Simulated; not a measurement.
# From PBE to G0W0: AlN (honeycomb monolayer)

Aim: the quasiparticle gap of AlN (honeycomb monolayer), starting from PBE.

Method: PBE, then G0W0 on it, plane waves, PAW.

## (1) The structure

The cell holds 2 atoms: 1 Al and 1 N. Cell: a = 3.126 Å, b = 3.126 Å, c = 23.200 Å, α = 90.0°, β = 90.0°, γ = 120.0°. Vacuum lies along c.

The structure was relaxed with PBE. The runs that relaxed it are not among those shown. The Coulomb interaction is cut off across the vacuum.

## (2) The PBE band structure

Levels along a band path and on the mesh show where this functional puts the band edges.

This step: DFT, PBE, plane waves, PAW; PAW set soft_1.

Input file input.yaml:

```yaml
crystal:
  lattice:
    - [3.1264613863, 0.0, 0.0]
    - [-1.5632306931, 2.7075949845, 0.0]
    - [0.0, 0.0, 23.2]
  atoms:
    - { symbol: Al, position: [0.3333333333, 0.6666666667, 0.5000000517] }
    - { symbol: "N", position: [0.6666666667, 0.3333333333, 0.4999999483] }
  periodic: [true, true, false]
kpoints:
  mp_grid: { grid: [9, 9, 1] }
  band_path:
    path:
      - [0, 0, 0]
      - [0.5, 0, 0]
      - [0.3333333333333, 0.3333333333333, 0]
      - [0, 0, 0]
    npoints: 10
hamiltonian:
  xc: pbe
  pseudopotentials: { kind: paw, paw: { folder: soft_1 } }
scf:
  occupations: { method: fermi_dirac, width: 0.02 }
  n_extra_bands: 4
output:
  eigenvalues: true
  write_density: true
  write_potential: true
  elf: true
  volumetric_format: npy
```

Started as:

```console
> dft run input.yaml --threads 4 --pin off --max-ram 17510MiB --backend cpu --events-out ev --progress --plain --runs-dir out
```

Numbers of over 12 decimals in the logs are rounded to 6 here.

The log of the run:

```text
Warning: the atoms were moved onto the symmetric positions of the space group found under crystal.symmetry.tolerance 1.0e-5 (fractional; no operation is sought that the atoms, as they stand in a round, miss by more than twice it, and no atom is moved by as much as it), and the run uses the moved positions. Before a round's move an operation carried an atom to 2.40e-6 Å from where it should land, the largest such dist [...]
scf.n_extra_bands = 4 over 4 filled bands (N_el = 8.0): the run solves 8 bands
Engine: dft, aarch64-unknown-linux-gnu
Pseudopotentials: kind: paw
Pseudopotential: Al, paw, valence charge 3, recommended cutoff 420 eV (normal), soft_1/Al.paw
Pseudopotential: N, paw, valence charge 5, recommended cutoff 420 eV (normal), soft_1/N.paw
Functional definition: PBE
  parameter kappa = 0.804
  parameter beta = 0.066725
  exchange = pbe_x(kappa = kappa, mu = beta*pi^2/3)
  correlation = pbe_c(beta = beta)
Crystal: 2 atoms, lattice volume = 196.392 Å³
Basis set: ecut = 420 eV, 3809 PW (Γ)
Bands: 8, of which v1, the nominal top of the filled ones, is band 4 counted from 1 (3 counted from 0)
Symmetry: 12 space group operations
Space group: P-6m2 (ITA 187), of the structure as read, at distance tolerance 5.8e-5 Å
k-points: 12 of 81 (time reversal used)
Non-local potential: Al, projectors of the file, l = 0: 2, l = 1: 2, l = 2: 1
Non-local potential: N, projectors of the file, l = 0: 2, l = 1: 2, l = 2: 1
PAW form: soft (Blöchl's): semilocal exchange-correlation on the pseudo side does not see the compensation charge
PAW one-centre angular grid: Al, 110 points (default); XC on 64 Gauss nodes
PAW one-centre angular grid: N, 110 points (default); XC on 64 Gauss nodes
Initial density: superposition of atomic densities (neutral atoms: chi_scale 0, normalization atom)
Initial wavefunctions: pseudopotential atomic-orbital guess
Functional: x = pbe(κ = 0.804, μ = 0.219515), c = pbe(β = 0.066725)
SCF iter   1: F=—  HF=-927.118324 eV  |F-HF|=—  |Δ(HF+E_count)|=         —  Δρ=6.84e-2  dr2=1.28e1  ethr=3.10e-3  ⟨swp⟩=10.8  Hψ=1242  notcnv=0
preconditioner: auto → none  [insulator: Δε(μ)=6.060 eV  Ē_g=15.221 eV  σ=0.020 eV  W_gap=1.00  n_scr=10 (ndim 8)  ℏωp=7.5 eV  f_vac=0.744  D(μ)=0.00/eV (n_scr^D=0)  ε∞_Penn≈1.2]
SCF iter   2: F=—  HF=-924.210848 eV  |F-HF|=—  |Δ(HF+E_count)|=    2.91e0  Δρ=4.81e-2  dr2=3.52e0  ethr=3.10e-3  ⟨swp⟩=4.9  Hψ=443  notcnv=0
SCF iter   3: F=—  HF=-923.280641 eV  |F-HF|=—  |Δ(HF+E_count)|=   9.30e-1  Δρ=1.05e-2  dr2=1.63e-1  ethr=3.10e-3  ⟨swp⟩=3.6  Hψ=335  notcnv=0
SCF iter   4: F=—  HF=-923.250869 eV  |F-HF|=—  |Δ(HF+E_count)|=   2.98e-2  Δρ=3.08e-3  dr2=3.30e-2  ethr=2.04e-3  ⟨swp⟩=4.7  Hψ=304  notcnv=0
SCF iter   5: F=—  HF=-923.241698 eV  |F-HF|=—  |Δ(HF+E_count)|=   9.17e-3  Δρ=1.18e-3  dr2=4.88e-3  ethr=4.13e-4  ⟨swp⟩=3.4  Hψ=215  notcnv=0
SCF iter   6: F=—  HF=-923.240135 eV  |F-HF|=—  |Δ(HF+E_count)|=   1.56e-3  Δρ=1.52e-4  dr2=5.44e-5  ethr=6.10e-5  ⟨swp⟩=4.0  Hψ=222  notcnv=0
SCF iter   7: F=—  HF=-923.240104 eV  |F-HF|=—  |Δ(HF+E_count)|=   3.01e-5  Δρ=4.44e-5  dr2=7.10e-6  ethr=6.80e-7  ⟨swp⟩=2.5  Hψ=182  notcnv=0
SCF iter   8: F=-923.240102 eV  HF=-923.240102 eV  |F-HF|=3.98e-9  |Δ(HF+E_count)|=   1.97e-6  Δρ=3.94e-6  dr2=1.36e-8  ethr=1.25e-9  ⟨swp⟩=6.2  Hψ=877  notcnv=0
SCF 1 converged in 8 iterations: F = -923.240102 eV  dr2 = 1.36e-8
  greatest PAW one-centre occupation: 0.791 electrons in one spin orbital (limit 2), on the N atom at site 1 (counted from 0), in its partial waves of l = 0
NSCF: frozen V_eff on 31 k-points
WARN: The output density's exchange-correlation potential varies sharply where the density is thin. Do not read a vacuum level from v_tot or v_xc, or from such a field of the output density. On a cell that repeats whose density bears no net charge and no dipole along the vacuum's axis use v_es (v_loc + v_h of the components); under efield.dipole_correction with no amplitude use v_es + v_field, which holds any externa [...]
SCF converged after 8 iterations
Free energy (F): -923.240102 eV
Harris-Foulkes:  -923.240102 eV  (|F-HF|=3.98e-9)
Internal energy: -923.240102 eV  (E = F + TS)
E sigma→0 (E₀):  -923.240102 eV
Fermi energy:    -3.858906 eV
--- Per-component energies (eV) ---
  E_band       = -80.289777
  E_kinetic    = 153.000333
  E_local      = -3797.040377  (includes V_loc(G=0)·N_el)
  E_nonlocal   = 45.117852
  E_hartree    = 1823.620327
  E_xc         = -97.289874
  E_vxc        = -104.497367  (∫ρ·V_xc dr)
  E_paw        = -597.888912  (= ΣΔE_a)
  E_vpaw       = -24.109474  (= ΣTr[D̂ρ^β])
  E_aug_tail   = 0.000868  (compensation charges beyond the density's cutoff)
  E_ewald      = 1547.239682
  E_smearing   = -0.000000  (= −TS)
  E_closure    = 0.000000  (closes the sum)
  Σ components = -923.240102   (vs F -923.240102, Δ=0.00e0)
--- Band table (eV; the first three rows and the last of 12) ---
  k-point 0: bands = ["-18.9887", "-7.5693", "-6.0321", "-6.0321", "-2.4131", "-0.4459 (-0.4517°)", "0.1763", "0.6965"]
  k-point 1: bands = ["-18.8580", "-7.4016", "-6.6742", "-6.1285", "-1.9774", "-0.2480 (-0.2524°)", "0.4627", "0.9128"]
  k-point 2: bands = ["-18.4993", "-7.9734", "-6.9275", "-6.3584", "-1.0666", "0.2435 (0.2424°)", "1.2497", "1.5189"]
  k-point 11: bands = ["-17.4203", "-9.1449", "-8.9152", "-5.3187", "0.7131", "2.7670", "2.9793", "3.8243"]
  ° read free of the cell's end (the report's vacuum.weakly_bound_levels)
```

Wall time 1.8 s (4 threads of Arm Neoverse V1, shared host); peak memory 0.4 GiB; 6.3 s of CPU time.

Reading the cycles: dr2 is the Hartree energy of the density residual (eV), the measure of convergence; HF is the Harris–Foulkes estimate of the energy, which meets the free energy F at convergence.

Numbers from this step:

* filled bands: 4
* gap: 2.906 eV
* valence top at: K
* conduction bottom at: Γ
* least direct gap: 3.619 eV
* cell height: 23.20 Å
* thickness between outer atoms: 1.78e-15 Å
* ionisation potential (top face): 5.319 eV
* electron affinity (top face): 2.413 eV

Over mesh and path the gap is 2.906 eV, from k = (0.333, 0.333, 0.000) to k = Γ. The least direct gap found is 3.619 eV, at k = Γ. The program's warnings for this run: structure snapped to symmetry; xc potential rough in thin density.

The electronic bands at the labelled points (eV, zero at the top of the highest nominally filled band; v1 is the highest filled band, c1 the lowest empty one):

| point | v4 | v3 | v2 | v1 | c1 | c2 | c3 | c4 |
| --- | --- | --- | --- | --- | --- | --- | --- | --- |
| Γ | -13.67 | -2.25 | -0.71 | -0.71 | 2.91 | 4.87 | 5.49 | 6.02 |
| halfway | -13.07 | -2.99 | -1.45 | -1.10 | 4.51 | 5.68 | 6.83 | 7.04 |
| M | -12.29 | -4.82 | -1.45 | -0.29 | 5.32 | 6.14 | 8.31 | 9.53 |
| halfway | -12.21 | -4.53 | -2.35 | -0.16 | 5.61 | 7.13 | 8.56 | 9.25 |
| K | -12.10 | -3.83 | -3.60 | 0.00 | 6.03 | 8.09 | 8.30 | 9.14 |
| halfway | -12.90 | -3.25 | -1.53 | -1.22 | 5.00 | 5.83 | 7.28 | 7.37 |
| Γ | -13.67 | -2.25 | -0.71 | -0.71 | 2.91 | 4.87 | 5.49 | 6.02 |

The electronic bands as a text plot (rows in eV, shown from -8.0 to 6.0 only):

```
    5.7 |+++++++++++++++++        +++++++  ++++++++++++++  ++++++
    5.1 |+++++++    ++    ++++++++                  ++   ++++++++
    4.6 |         ++                                  +++
    4.0 |       ++                                       ++
    3.4 |   ++++                                           ++
    2.8 |+++                                                 ++++
    2.2 |
    1.6 |
    1.1 |
    0.5 |
   -0.1 |                 *********************
   -0.7 |*********    ****                     *****     ********
   -1.3 |   **    *************                     *****  **
   -1.9 |   ******             ****               **     ****
   -2.5 |***    **                 **          ***    ***    ****
   -3.0 |         **                 ***   ****     **
   -3.6 |           **                  ***       **
   -4.2 |             ****          *****  *******
   -4.8 |                 **********
   -5.4 |
   -6.0 |
   -6.5 |
   -7.1 |
   -7.7 |
         Γ                   M           K                      Γ
```

ELF in the ca plane at fractional y = 0.333, with atoms of N within 0.2 Å of it. It is the smooth field of the valence electrons, not physical close to the nuclei.

Values, 5 rows by 16 columns, each cell a mean:
```
0.00 0.00 0.00 0.00 0.00 0.03 0.28 0.73 0.78 0.48 0.08 0.00 0.00 0.00 0.00 0.00
0.00 0.00 0.00 0.00 0.00 0.05 0.36 0.69 0.52 0.55 0.13 0.01 0.00 0.00 0.00 0.00
0.00 0.00 0.00 0.00 0.00 0.03 0.29 0.73 0.78 0.48 0.09 0.00 0.00 0.00 0.00 0.00
0.00 0.00 0.00 0.00 0.00 0.01 0.11 0.38 0.43 0.21 0.03 0.00 0.00 0.00 0.00 0.00
0.00 0.00 0.00 0.00 0.00 0.01 0.10 0.36 0.42 0.20 0.02 0.00 0.00 0.00 0.00 0.00
```
Columns run along c (16.0 Å, from fractional 0.16 to 0.84 of the cell), rows up along a (3.1 Å). Atoms in or near the plane, at fractional coordinates: N at (0.50, 0.67).

Valence density in the ca plane at fractional y = 0.333, with atoms of N within 0.2 Å of it. It is the smooth field of the valence electrons, not physical close to the nuclei.

Ten steps, logarithmic in the rise over the least value, from '0' (0.0 e/Å³) to '9' (3.4 e/Å³), each cell a mean:
```
00000000000000000013567653100000000000000000
00000000000000000024689964200000000000000000
00000000000000000024799974210000000000000000
00000000000000000023689864200000000000000000
00000000000000000013467653100000000000000000
00000000000000000012344432100000000000000000
00000000000000000012333332100000000000000000
00000000000000000012345432100000000000000000
```
Columns run along c (16.0 Å, from fractional 0.16 to 0.84 of the cell), rows up along a (3.1 Å). Atoms in or near the plane, at fractional coordinates: N at (0.50, 0.67).

(Continued in part 2 of 2.)

[Paths, hosts, dates, memory and timing lines, banners, echoed tables and standing remarks are left out of the program output.]

[Logs are printed without paths, hosts, clocks, repeated set-up lines and the standing remarks that a program may print on its own settings, such as how far it seeks lower states.]

[Runs of the session that timed out or met a known fault of the program may be left out.]

[Cells called generated may have been cut or substituted from an entry of the Crystallography Open Database or the Materials Project.]

[Hosts, paths, dates, database ids (printed as entryN), source tags and the programs' standing remarks are cut or masked in the printed files.]
